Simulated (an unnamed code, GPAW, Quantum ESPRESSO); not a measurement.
**Simulated XPS, UPS and emission spectra of ZnCu2SnS4**

Wanted: projected DOS of ZnCu2SnS4, weighted into photoemission and X-ray emission spectra, at several levels of theory. Spin–orbit coupling is left out of the bands throughout.

Calculated with the unnamed code, Quantum ESPRESSO 7.5 and GPAW 26.7.0; DFT, LDA, plane-wave PAW, default files, scalar-relativistic, in the first sound run; inputs show where later runs differ.

## 1. Starting point

The structure is tetragonal, space group I-4 (No. 82). The conventional cell has a = 5.434 Å, b = 5.434 Å, c = 10.850 Å, α = 90.00°, β = 90.00°, γ = 90.00°. Nearest to Sn lie 4 S at 2.41 Å. Nearest to Zn lie 4 S at 2.33 Å. Cu has 4 S at 2.33 Å nearest. Nearest to Cu lie 4 S at 2.33 Å. S has 1 Zn at 2.33 Å and 2 Cu at 2.33 Å and 1 Sn at 2.41 Å nearest. Farther neighbours and most contacts between anions are not listed.

## 2. Self-consistent run, DOS and bands

First the ground state, then the DOS by atom and shell, which the cross sections turn into spectra. The DOS is taken on a denser mesh than the density.

The input, input.yaml:

```yaml
crystal:
  lattice:
    - [-2.7171, 2.7171, 5.4248]
    - [2.7171, -2.7171, 5.4248]
    - [2.7171, 2.7171, -5.4248]
  atoms:
    - { symbol: Sn, position: [0.5, 0.5, 0.0] }
    - { symbol: Zn, position: [0.25, 0.75, 0.5] }
    - { symbol: Cu, position: [0.75, 0.25, 0.5] }
    - { symbol: Cu, position: [0.0, 0.0, 0.0] }
    - { symbol: S, position: [0.62799, 0.62839, 0.5128] }
    - { symbol: S, position: [0.88481, 0.37201, 0.0004] }
    - { symbol: S, position: [0.11559, 0.11519, 0.4872] }
    - { symbol: S, position: [0.37161, 0.88441, 0.9996] }
kpoints:
  mp_grid: { grid: [6, 6, 6] }
  band_path:
    path:
      - [[0.0, 0.0, 0.0], [0.0, 0.0, 0.5], [0.25, 0.25, 0.25], [0.0, 0.5, 0.0], [0.0, 0.0, 0.0], [0.5, 0.5, -0.5], [0.312717, 0.687283, -0.312717]]
      - [[-0.312717, 0.312717, 0.312717], [0.0, 0.0, 0.0]]
      - [[0.0, 0.0, 0.5], [-0.125434, 0.125434, 0.5]]
      - [[0.5, 0.5, -0.125434], [0.5, 0.5, -0.5]]
    npoints: 10
scf:
  occupations: { method: fermi_dirac, width: 0.02 }
  n_extra_bands: 20
hamiltonian:
  xc: lda
  pseudopotentials: { kind: paw }
output:
  forces: true
  stress: true
  dos:
    projected: true
    de: 0.05
    e_range: [-30, 12]
    nscf_kmesh: { grid: [12, 12, 12] }
  fatbands: true
  write_density: true
  write_potential: true
  elf: true
  volumetric_format: npy
```

Launch:

```sh
> dft run input.yaml --threads 4 --pin off --max-ram 8192MiB --backend cpu --events-out ev --progress --plain --runs-dir out
```

Numbers of over 12 decimals in the logs are rounded to 6 here.

Output:

```text
scf.n_extra_bands = 20 over 44 filled bands (N_el = 88.0): the run solves 64 bands
Engine: dft, x86_64-unknown-linux-gnu
Pseudopotentials: kind: paw
Pseudopotential: Sn, paw, valence charge 14, recommended cutoff 420 eV (normal), Sn.paw
Pseudopotential: Zn, paw, valence charge 12, recommended cutoff 420 eV (normal), Zn.paw
Pseudopotential: Cu, paw, valence charge 19, recommended cutoff 420 eV (normal), Cu.paw
Pseudopotential: S, paw, valence charge 6, recommended cutoff 420 eV (normal), S.paw
Functional definition: SPW92
  exchange = slater_x
  correlation = pw_c
Crystal: 8 atoms, lattice volume = 160.197 Å³
Basis set: ecut = 420 eV, 3083 PW (Γ)
Bands: 64, of which v1, the nominal top of the filled ones, is band 44 counted from 1 (43 counted from 0)
Symmetry: 4 space group operations
Space group: I-4 (ITA 82), of the structure as read, at distance tolerance 5.4e-5 Å
k-points: 36 of 216 (time reversal used)
Non-local potential: Sn, projectors of the file, l = 0: 2, l = 1: 2, l = 2: 2, l = 3: 2
Non-local potential: Zn, projectors of the file, l = 0: 2, l = 1: 2, l = 2: 3, l = 3: 1
Non-local potential: Cu, projectors of the file, l = 0: 3, l = 1: 2, l = 2: 3, l = 3: 1
Non-local potential: S, projectors of the file, l = 0: 2, l = 1: 2, l = 2: 2
PAW form: soft (Blöchl's): semilocal exchange-correlation on the pseudo side does not see the compensation charge
PAW frozen core: Sn, regenerated for the run's functional, and the local potential with it (the file was generated under x = pbe(κ = 0.804, μ = 0.219515), c = pbe(β = 0.066725))
PAW frozen core: Zn, regenerated for the run's functional, and the local potential with it (the file was generated under x = pbe(κ = 0.804, μ = 0.219515), c = pbe(β = 0.066725))
PAW frozen core: Cu, regenerated for the run's functional, and the local potential with it (the file was generated under x = pbe(κ = 0.804, μ = 0.219515), c = pbe(β = 0.066725))
PAW frozen core: S, regenerated for the run's functional, and the local potential with it (the file was generated under x = pbe(κ = 0.804, μ = 0.219515), c = pbe(β = 0.066725))
PAW one-centre angular grid: Sn, 590 points (default); XC on 64 Gauss nodes
PAW one-centre angular grid: Zn, 590 points (default); XC on 64 Gauss nodes
PAW one-centre angular grid: Cu, 590 points (default); XC on 64 Gauss nodes
PAW one-centre angular grid: S, 110 points (default); XC on 64 Gauss nodes
Initial density: superposition of atomic densities (neutral atoms: chi_scale 0, normalization atom), corrected by the library's trained network
Initial wavefunctions: pseudopotential atomic-orbital guess
Functional: x = slater, c = lda
SCF iter   1: F=—  HF=-25719.037906 eV  |F-HF|=—  |Δ(HF+E_count)|=         —  Δρ=1.12e-2  dr2=1.22e-1  ethr=1.77e-3  ⟨swp⟩=6.3  Hψ=10213  notcnv=0  defer=283
preconditioner: auto → Resta (q_TF=auto, 2.469 Å⁻¹)  ε∞=4.4  [insulator: Δε(μ)=0.100 eV  Ē_g=13.562 eV  σ=0.020 eV  W_gap=0.85  n_scr=36 (ndim 8)  ℏωp=24.9 eV  f_vac=0.037  D(μ)=0.07/eV (n_scr^D=0)  ε∞_Penn≈4.4]
SCF iter   2: F=—  HF=-25719.029846 eV  |F-HF|=—  |Δ(HF+E_count)|=   8.06e-3  Δρ=9.12e-3  dr2=1.03e-1  ethr=1.39e-4  ⟨swp⟩=2.1  Hψ=4460  notcnv=0  defer=512
SCF iter   3: F=—  HF=-25719.008658 eV  |F-HF|=—  |Δ(HF+E_count)|=   2.12e-2  Δρ=3.99e-3  dr2=1.57e-2  ethr=1.17e-4  ⟨swp⟩=2.0  Hψ=2574  notcnv=0  defer=512
SCF iter   4: F=—  HF=-25719.004698 eV  |F-HF|=—  |Δ(HF+E_count)|=   3.96e-3  Δρ=1.11e-3  dr2=1.13e-3  ethr=1.79e-5  ⟨swp⟩=3.0  Hψ=4167  notcnv=0  defer=512
SCF iter   5: F=—  HF=-25719.004432 eV  |F-HF|=—  |Δ(HF+E_count)|=   2.66e-4  Δρ=3.39e-4  dr2=1.33e-4  ethr=1.28e-6  ⟨swp⟩=2.1  Hψ=2626  notcnv=0  defer=512
SCF iter   6: F=—  HF=-25719.004407 eV  |F-HF|=—  |Δ(HF+E_count)|=   2.54e-5  Δρ=1.88e-4  dr2=4.26e-5  ethr=1.51e-7  ⟨swp⟩=2.0  Hψ=2762  notcnv=0  defer=512
SCF iter   7: F=—  HF=-25719.004445 eV  |F-HF|=—  |Δ(HF+E_count)|=   3.84e-5  Δρ=9.11e-5  dr2=1.09e-5  ethr=4.85e-8  ⟨swp⟩=2.0  Hψ=2339  notcnv=0  defer=512
SCF iter   8: F=—  HF=-25719.004445 eV  |F-HF|=—  |Δ(HF+E_count)|=   7.18e-8  Δρ=3.36e-5  dr2=1.46e-6  ethr=1.23e-8  ⟨swp⟩=2.5  Hψ=2495  notcnv=0  defer=512
SCF iter   9: F=—  HF=-25719.004445 eV  |F-HF|=—  |Δ(HF+E_count)|=   2.67e-7  Δρ=8.66e-6  dr2=1.37e-7  ethr=1.66e-9  ⟨swp⟩=2.1  Hψ=2891  notcnv=0  defer=512
SCF iter  10: F=-25719.004445 eV  HF=-25719.004445 eV  |F-HF|=5.98e-9  |Δ(HF+E_count)|=   1.58e-8  Δρ=2.22e-6  dr2=7.41e-9  ethr=1.14e-10  ⟨swp⟩=16.3  Hψ=17087  notcnv=0
SCF 1 converged in 10 iterations: F = -25719.004445 eV  dr2 = 7.41e-9
  greatest PAW one-centre occupation: 1.000 electrons in one spin orbital (limit 2), on the Cu atom at site 2 (counted from 0), in its partial waves of l = 0
NSCF: frozen V_eff on 94 k-points
NSCF: frozen V_eff on 242 k-points
SCF converged after 10 iterations
Free energy (F): -25719.004445 eV
Harris-Foulkes:  -25719.004445 eV  (|F-HF|=5.98e-9)
Internal energy: -25719.004422 eV  (E = F + TS)
E sigma→0 (E₀):  -25719.004434 eV
Entropy (-TS):   -0.000023 eV (-0.003 meV/atom)
Fermi energy:    7.801324 eV
--- Per-component energies (eV) ---
  E_band       = -1122.521979
  E_kinetic    = 1349.419576
  E_local      = -14966.157719  (includes V_loc(G=0)·N_el)
  E_nonlocal   = 1511.864020
  E_hartree    = 6710.882392
  E_xc         = -1073.944139
  E_vxc        = -729.618078  (∫ρ·V_xc dr)
  E_paw        = -11230.106145  (= ΣΔE_a)
  E_vpaw       = -1709.804182  (= ΣTr[D̂ρ^β])
  E_aug_tail   = 0.000059  (compensation charges beyond the density's cutoff)
  E_ewald      = -8024.456617
  E_core_change = 3.494150  (= ΣΔE_core)
  E_smearing   = -0.000023  (= −TS)
  E_closure    = -0.000000  (closes the sum)
  Σ components = -25719.004445   (vs F -25719.004445, Δ=0.00e0)
--- Forces (eV/Å), atoms counted from 1 ---
  atom   1  Sn    -0.00000000     0.00000000     0.00000000
  atom   2  Zn    -0.00000000    -0.00000000     0.00000000
  atom   3  Cu    -0.00000000     0.00000000     0.00000000
  atom   4  Cu    -0.00000000    -0.00000000     0.00000000
  atom   5  S      0.18627147     0.61328844    -0.23454605
  atom   6  S     -0.61328844     0.18627147     0.23454605
  atom   7  S     -0.18627147    -0.61328844    -0.23454605
  atom   8  S      0.61328844    -0.18627147     0.23454605
  max |Σ_I F_I| component: 1.94e-16 eV/Å
--- Stress (GPa, compression-positive) ---
       -4.061220       0.000000      -0.000000
       -0.000000      -4.061220      -0.000000
       -0.000000      -0.000000      -4.153693
  P = ⅓ Tr σ = -4.0920 GPa (-40.920 kbar)
--- Band table (eV; the first three rows and the last of 36) ---
  k-point 0: bands = [... 40 lower, 6.2732, 7.6314, 7.6314, 7.7095, 7.8917, 9.6467, 10.5135, 11.4468, ... 16 higher]
  k-point 1: bands = [... 40 lower, 6.4344, 6.7966, 7.3905, 7.5702, 8.7608, 10.2091, 10.9346, 11.3145, ... 16 higher]
  k-point 2: bands = [... 40 lower, 6.5348, 6.7114, 7.0760, 7.4065, 8.9625, 10.5866, 10.7702, 11.3276, ... 16 higher]
  k-point 35: bands = [... 40 lower, 6.5646, 6.6223, 6.8574, 6.8574, 9.1620, 9.6833, 9.6833, 10.0688, ... 16 higher]
```

The job ended after 28 s (4 threads of AMD EPYC 9B45 (Zen 5), shared host; peak memory 1.6 GiB; 1.9 min of CPU time).

The column dr2 measures how far the density is from self-consistency, as an energy; F and HF (Harris–Foulkes) agree once it is small.

Numbers from this step:

| Quantity | Value |
| --- | --- |
| free energy | -25719.0044 eV |
| Fermi energy | 7.801 eV |
| symmetry operations | 4 |
| pressure | -4.092 GPa |
| gap on the k-mesh | 0.1823 eV |
| zero of energy | valence-band maximum |
| share of occupied states in no projected shell | 0.0094 of the occupied states in the window |
| gap on the path | 0.1823 eV |
| least direct gap on the path | 0.1823 eV |
| valence top on path | 0 eV |

The electronic bands at the labelled points (eV, zero at the valence-band maximum; v1 is the highest filled band, c1 the lowest empty one):

| point | v4 | v3 | v2 | v1 | c1 | c2 | c3 | c4 |
| --- | --- | --- | --- | --- | --- | --- | --- | --- |
| Γ | -1.44 | -0.08 | -0.08 | 0.00 | 0.18 | 1.94 | 2.80 | 3.74 |
| halfway | -1.22 | -1.07 | -0.57 | -0.21 | 1.29 | 2.87 | 3.21 | 3.51 |
| X | -0.80 | -0.68 | -0.49 | -0.42 | 0.75 | 2.20 | 3.08 | 4.10 |
| halfway | -0.79 | -0.72 | -0.53 | -0.51 | 0.89 | 2.42 | 3.02 | 3.78 |
| P | -0.78 | -0.76 | -0.59 | -0.54 | 1.02 | 2.77 | 2.95 | 3.37 |
| halfway | -1.03 | -0.96 | -0.69 | -0.65 | 1.33 | 2.85 | 3.27 | 3.72 |
| N | -1.17 | -1.10 | -1.04 | -0.50 | 1.72 | 3.10 | 3.23 | 4.19 |
| halfway | -1.31 | -0.90 | -0.52 | -0.22 | 1.28 | 2.81 | 2.95 | 3.36 |
| Γ | -1.44 | -0.08 | -0.08 | 0.00 | 0.18 | 1.94 | 2.80 | 3.74 |
| halfway | -1.41 | -0.74 | -0.44 | -0.44 | 1.22 | 2.12 | 2.74 | 2.74 |
| M | -1.15 | -1.09 | -0.85 | -0.85 | 1.45 | 1.97 | 1.97 | 2.36 |
| halfway | -1.19 | -1.00 | -0.86 | -0.73 | 1.52 | 2.08 | 2.39 | 2.88 |
| S | -1.30 | -1.09 | -0.68 | -0.55 | 1.64 | 2.40 | 3.08 | 3.81 |
| jump to S0 | -1.30 | -1.09 | -0.68 | -0.55 | 1.64 | 2.40 | 3.08 | 3.81 |
| halfway | -1.26 | -0.92 | -0.58 | -0.40 | 1.49 | 3.11 | 3.17 | 3.36 |
| Γ | -1.44 | -0.08 | -0.08 | 0.00 | 0.18 | 1.94 | 2.80 | 3.74 |
| jump to X | -0.80 | -0.68 | -0.49 | -0.42 | 0.75 | 2.20 | 3.08 | 4.10 |
| halfway | -0.81 | -0.69 | -0.55 | -0.47 | 0.81 | 2.25 | 3.21 | 4.08 |
| R | -0.82 | -0.73 | -0.66 | -0.59 | 0.98 | 2.41 | 3.50 | 3.85 |
| jump to G | -0.82 | -0.73 | -0.66 | -0.59 | 0.98 | 2.41 | 3.50 | 3.85 |
| halfway | -0.95 | -0.92 | -0.85 | -0.83 | 1.47 | 2.43 | 2.57 | 3.15 |
| M | -1.15 | -1.09 | -0.85 | -0.85 | 1.45 | 1.97 | 1.97 | 2.36 |

Of the projections kept (Sn s, Sn p, Zn s, Zn d, Cu s, Cu d, S s, S p, not projected), the largest for each band there; the rest of the weight can lie on other orbitals:

| point | v4 | v3 | v2 | v1 | c1 | c2 | c3 | c4 |
| --- | --- | --- | --- | --- | --- | --- | --- | --- |
| Γ | Cu d 0.83 | S p 0.52 | S p 0.52 | S p 0.52 | S s 0.27 | Sn p 0.49 | S p 0.29 | Sn p 0.53 |
| X | Cu d 0.61 | Cu d 0.57 | Cu d 0.54 | Cu d 0.51 | S p 0.43 | Zn s 0.28 | Sn p 0.46 | not projected 0.32 |
| P | Cu d 0.57 | Cu d 0.56 | Cu d 0.58 | Cu d 0.55 | S p 0.52 | Zn s 0.38 | Sn p 0.46 | Sn p 0.32 |
| N | Cu d 0.72 | Cu d 0.68 | Cu d 0.68 | Cu d 0.54 | S p 0.55 | Sn p 0.49 | Sn p 0.42 | Sn p 0.39 |
| Γ | Cu d 0.83 | S p 0.52 | S p 0.52 | S p 0.52 | S s 0.27 | Sn p 0.49 | S p 0.29 | Sn p 0.53 |
| M | Cu d 0.58 | Cu d 0.76 | Cu d 0.62 | Cu d 0.62 | S p 0.53 | Sn p 0.47 | Sn p 0.47 | Sn p 0.60 |

The DOS has structure finer than the step of the table below, so its rows give means over 2 eV, whole bins alone (the curve runs from -23.6 to 9.58 eV). Peaks (eV: height): total -22.1: 60, -7.2: 38.0, -3.6: 17.2, -1.9: 30.8; Cu 3d -3.6: 5.65, -1.9: 29.3, -1.4: 11.2, -1.0: 7.92; S 3p -5.8: 4.97, -4.0: 6.42, -3.6: 10.7, -3.2: 9.49; Zn 3d -7.2: 34.2; S 3s -13.9: 3.88, -13.0: 11.2.

* holds the states left over by the projection beside any projected weight of its own, shared among the starred shells. Table of DOS by E, zero at the valence-band maximum; means over each step; 7 of 12 lines; values in states/eV/cell:

| E (eV) | total | Cu 3d | S 3p | Zn 3d | S 3s | Sn 5p | Sn 5s |
| --- | --- | --- | --- | --- | --- | --- | --- |
| -22 | 5.00 | 1.2e-4 | 0.0178 | 0 | 0.0162 | 4.5e-4 | 0 |
| -20 | 0 | 0 | 0 | 0 | 0 | 0 | 0 |
| -18 | 0 | 0 | 0 | 0 | 0 | 0 | 0 |
| -16 | 0 | 0 | 0 | 0 | 0 | 0 | 0 |
| -14 | 3.21 | 0.0372 | 0.0333 | 0.0279 | 2.44 | 0.204 | 0.176 |
| -12 | 0.793 | 0.0140 | 0.00138 | 0.0118 | 0.679 | 0.0655 | 0.00116 |
| -10 | 0 | 0 | 0 | 0 | 0 | 0 | 0 |
| -8 | 5.44 | 0.0246 | 0.647 | 4.20 | 0.122 | 0.0281 | 0.358 |
| -6 | 2.85 | 0.106 | 1.53 | 0.484 | 0.0683 | 0.196 | 0.0433 |
| -4 | 8.40 | 1.89 | 5.48 | 0.215 | 0.0888 | 0.369 | 0.0140 |
| -2 | 7.55 | 6.18 | 0.955 | 0.0298 | 0.0850 | 0.0860 | 0.0399 |
| 0 | 2.84 | 1.56 | 1.04 | 0.0128 | 0.0514 | 0.0382 | 0.0307 |
| 2 | 2.29 | 0.0748 | 0.670 | 0.00388 | 0.167 | 0.532 | 0.276 |
| 4 | 4.35 | 0.0465 | 0.784 | 0.00360 | 0.187 | 0.923 | 0.0242 |
| 6 | 5.48 | 0.0236 | 0.400 | 0.00252 | 0.0366 | 0.213 | 0.0122 |
| 8 | 4.19 | 0.0128 | 0.168 | 0.00152 | 0.0159 | 0.104 | 0.00905 |

Simulated valence spectra by photon energy, shown to 13 eV, since a deeper line would dwarf them at some energies; the 100 % can be that line's tail at the edge; this run's widths, added to any smearing of the DOS itself: Gaussian 0.2 eV, Lorentzian 0.05 eV plus 0.05 an eV of depth. Intensity against binding energy, zero at the valence-band maximum; values in % of the maximum within 13 eV:

| binding energy (eV) | 21.2 eV | 100 eV | 150 eV | 1486.7 eV | 5950 eV |
| --- | --- | --- | --- | --- | --- |
| -1.0 | 0.626 | 0.487 | 0.486 | 0.662 | 0.712 |
| -0.5 | 1.01 | 0.771 | 0.770 | 0.980 | 0.974 |
| 0.0 | 4.27 | 2.87 | 2.85 | 3.34 | 2.83 |
| 0.5 | 39.5 | 26.7 | 26.6 | 29.9 | 24.1 |
| 1.0 | 49.9 | 39.8 | 39.7 | 43.0 | 34.5 |
| 1.5 | 61.0 | 55.7 | 55.6 | 57.8 | 42.1 |
| 2.0 | 64.7 | 64.8 | 64.8 | 64.9 | 42.1 |
| 2.5 | 7.76 | 5.60 | 5.59 | 6.39 | 5.35 |
| 3.0 | 41.5 | 20.9 | 20.7 | 26.2 | 23.4 |
| 3.5 | 50.0 | 23.2 | 22.9 | 29.8 | 28.3 |
| 4.0 | 43.0 | 16.2 | 15.9 | 23.5 | 29.5 |
| 4.5 | 29.1 | 9.73 | 9.56 | 16.2 | 25.8 |
| 5.0 | 21.8 | 7.22 | 7.14 | 12.8 | 22.5 |
| 5.5 | 16.3 | 5.60 | 5.59 | 10.5 | 20.0 |
| 6.0 | 13.7 | 6.23 | 6.35 | 11.1 | 20.7 |
| 6.5 | 8.08 | 10.8 | 11.5 | 14.8 | 14.6 |
| 7.0 | 30.5 | 60.2 | 64.4 | 76.6 | 56.1 |
| 7.5 | 16.1 | 30.3 | 32.4 | 39.2 | 31.5 |
| 8.0 | 9.41 | 9.85 | 10.4 | 17.1 | 38.8 |
| 8.5 | 3.34 | 3.62 | 3.80 | 6.33 | 13.4 |
| 9.0 | 1.30 | 1.62 | 1.71 | 2.87 | 5.12 |
| 9.5 | 0.766 | 1.01 | 1.05 | 2.00 | 3.67 |
| 10.0 | 0.528 | 0.723 | 0.748 | 1.70 | 3.48 |
| 10.5 | 0.394 | 0.581 | 0.594 | 1.67 | 3.90 |
| 11.0 | 0.309 | 0.524 | 0.528 | 1.89 | 5.01 |
| 11.5 | - | 0.551 | 0.548 | 2.49 | 7.44 |
| 12.0 | - | 0.746 | 0.736 | 4.13 | 13.6 |
| 12.5 | - | 1.59 | 1.56 | 10.1 | 35.6 |

Maxima picked by a test of local sharpness, so broad peaks and shoulders can be missing; peaks within 0.45 eV of a curve's cut are left out. Valence peaks, by row:

| photon energy (eV) | binding energy (eV) | height (% of the maximum within 13 eV) | main shell | its share (%) |
| --- | --- | --- | --- | --- |
| 21.2 | 8.049 | 9.533 | S 3p | 61.13 |
| 21.2 | 7.149 | 37.81 | Zn 3d | 82.41 |
| 21.2 | 5.799 | 16.92 | S 3p | 80.59 |
| 21.2 | 3.699 | 57.49 | S 3p | 68.43 |
| 21.2 | 3.199 | 61.04 | S 3p | 65 |
| 21.2 | 1.849 | 100 | Cu 3d | 93.96 |
| 21.2 | 1.399 | 63.25 | Cu 3d | 80.52 |
| 21.2 | 0.5494 | 41.94 | Cu 3d | 57.84 |
| 100 | 22.1 | 7.63 | Sn 4d | 99.05 |
| 100 | 13.1 | 4.287 | S 3s | 73.52 |
| 100 | 7.149 | 75.68 | Zn 3d | 97.93 |
| 100 | 3.649 | 25.45 | Cu 3d | 69.79 |
| 100 | 3.199 | 30.2 | Cu 3d | 68.01 |
| 100 | 1.849 | 100 | Cu 3d | 98.67 |
| 100 | 1.399 | 56 | Cu 3d | 95.52 |
| 150 | 13.1 | 4.206 | S 3s | 72.98 |
| 150 | 7.149 | 80.97 | Zn 3d | 98.16 |
| 150 | 3.649 | 25.06 | Cu 3d | 70.88 |
| 150 | 3.199 | 29.94 | Cu 3d | 68.64 |
| 150 | 1.849 | 100 | Cu 3d | 98.71 |
| 150 | 1.399 | 55.9 | Cu 3d | 95.73 |
| 1487 | 22.1 | 140.5 | Sn 4d | 99.82 |
| 1487 | 13.1 | 28.76 | S 3s | 85.51 |
| 1487 | 7.149 | 95.65 | Zn 3d | 95.17 |
| 1487 | 5.849 | 12.04 | S 3p | 34.86 |
| 1487 | 3.699 | 32.93 | Cu 3d | 51.63 |
| 1487 | 3.199 | 37.94 | Cu 3d | 52.72 |
| 1487 | 1.849 | 100 | Cu 3d | 96.1 |
| 1487 | 1.399 | 58.75 | Cu 3d | 88.67 |
| 1487 | 0.5994 | 32.35 | Cu 3d | 78.07 |
| 5950 | 22.1 | 222.6 | Sn 4d | 99.65 |
| 5950 | 13.15 | 105.5 | S 3s | 86.96 |
| 5950 | 8.049 | 40.6 | Sn 5s | 62.26 |
| 5950 | 7.149 | 66.75 | Zn 3d | 78.52 |
| 5950 | 5.799 | 24.34 | Zn 4s | 29.95 |
| 5950 | 3.699 | 32.9 | S 3p | 44.12 |
| 5950 | 3.199 | 34.03 | S 3p | 43.03 |
| 5950 | 1.849 | 63.82 | Cu 3d | 82.54 |
| 5950 | 1.399 | 44.12 | Cu 3d | 64.72 |

The intensity has structure finer than the step of the table below, so its rows give means over 2 eV, whole bins alone (the curve runs from -23.6 to 1.38 eV). Peaks (eV: height): Zn L-alpha -7.1: 99.8; Cu L-alpha -1.6: 99.9; S K-beta -3.7: 99.9, -0.9: 39.9; S K-beta, E along x -3.6: 99.1, -0.9: 40.4; S K-beta, E along y -3.6: 99.1, -0.9: 40.4.

Shapes are the site's partial DOS without matrix elements, which overweights lines from ligand s bands. The intensity by emission energy less the core level's binding energy, zero at the valence-band maximum; means over each step; values in % of the unpolarised maximum:

| emission energy less the core level's binding energy (eV) | Zn L-alpha | Cu L-alpha | S K-beta | S K-beta, E along x | S K-beta, E along y | S K-beta, E along z | S L2,3 |
| --- | --- | --- | --- | --- | --- | --- | --- |
| -22 | 0.168 | 0.0765 | 0.375 | 0.376 | 0.376 | 0.373 | 0.655 |
| -20 | 0.226 | 0.0956 | 0.271 | 0.272 | 0.272 | 0.270 | 0.604 |
| -18 | 0.323 | 0.127 | 0.314 | 0.315 | 0.315 | 0.312 | 1.18 |
| -16 | 0.519 | 0.194 | 0.481 | 0.486 | 0.486 | 0.470 | 4.68 |
| -14 | 1.18 | 0.536 | 1.02 | 1.05 | 1.05 | 0.966 | 56.5 |
| -12 | 1.90 | 0.541 | 1.18 | 1.19 | 1.19 | 1.18 | 32.2 |
| -10 | 5.31 | 0.547 | 2.72 | 2.67 | 2.67 | 2.82 | 2.75 |
| -8 | 52.3 | 1.22 | 13.2 | 13.0 | 13.0 | 13.6 | 4.24 |
| -6 | 38.0 | 4.05 | 36.8 | 37.3 | 37.3 | 35.8 | 2.87 |
| -4 | 7.17 | 22.5 | 85.9 | 85.4 | 85.4 | 86.7 | 2.87 |
| -2 | 2.87 | 71.7 | 38.4 | 38.5 | 38.5 | 38.2 | 3.04 |
| 0 | 1.09 | 28.3 | 21.3 | 21.3 | 21.3 | 21.2 | 1.69 |

Window up to 9.6 eV. Shell moments, by row:

| element | shell | occupied states an atom | centre of occupied part (eV) | rms width of occupied part (eV) | centre up to the window's top (eV) | rms width up to the window's top (eV) |
| --- | --- | --- | --- | --- | --- | --- |
| Sn | 5s | 1.283 | -8.954 | 3.545 | -5.154 | 5.992 |
| Sn | 5p | 1.974 | -6.688 | 4.215 | 0.2016 | 5.817 |
| Sn | 4d | 9.991 | -22.02 | 1.151 | -22 | 1.343 |
| Zn | 4s | 0.7756 | -7.359 | 3.862 | -0.5183 | 6.326 |
| Zn | 3d | 9.969 | -7.017 | 1.064 | -6.99 | 1.204 |
| Cu | 4s | 0.6207 | -7.396 | 4.193 | 0.9902 | 6.576 |
| Cu | 4p* | 0.2337 | -2.644 | 1.954 | 6.422 | 2.408 |
| Cu | 3d | 9.81 | -2.002 | 1.361 | -1.91 | 1.55 |
| S | 3s | 1.771 | -12.35 | 3.021 | -10.68 | 5.665 |
| S | 3p | 4.835 | -3.899 | 2.064 | -2.495 | 3.656 |
| Zn | 4p* | 0.2262 | -2.573 | 1.823 | 6.433 | 2.38 |

Shapes are the site's partial DOS without matrix elements, which overweights lines from ligand s bands. Emission peaks, by row:

| line | energy (eV) | height (%) |
| --- | --- | --- |
| Zn L-alpha | -7.149 | 100 |
| Cu L-alpha | -1.649 | 100 |
| S K-beta | -3.699 | 100 |
| S K-beta | -0.8994 | 39.92 |
| S K-beta, E along x | -3.649 | 99.19 |
| S K-beta, E along x | -0.8994 | 40.38 |
| S K-beta, E along y | -3.649 | 99.19 |
| S K-beta, E along y | -0.8994 | 40.38 |
| S K-beta, E along z | -3.749 | 101.7 |
| S K-beta, E along z | -0.8994 | 39 |
| S L2,3 | -13.15 | 100 |
| S L2,3 | -8.049 | 5.554 |
| S L2,3 | -1.199 | 5.758 |

(Continued in part 2 of 9.)

[Logs are printed without paths, hosts, clocks, repeated set-up lines and the standing remarks that a program may print on its own settings, such as how far it seeks lower states.]

[Hosts, paths, dates, database ids (printed as entryN), source tags and the programs' standing remarks are cut or masked in the printed files.]

[Maps of the electrostatic potential energy from the unnamed code leave out the sawtooth potential of an applied field or a dipole correction, so their vacuum need not be flat; work functions include it.]

[Peak lists hold at most the 14 tallest peaks of each spectrum; further lines can be left out.]
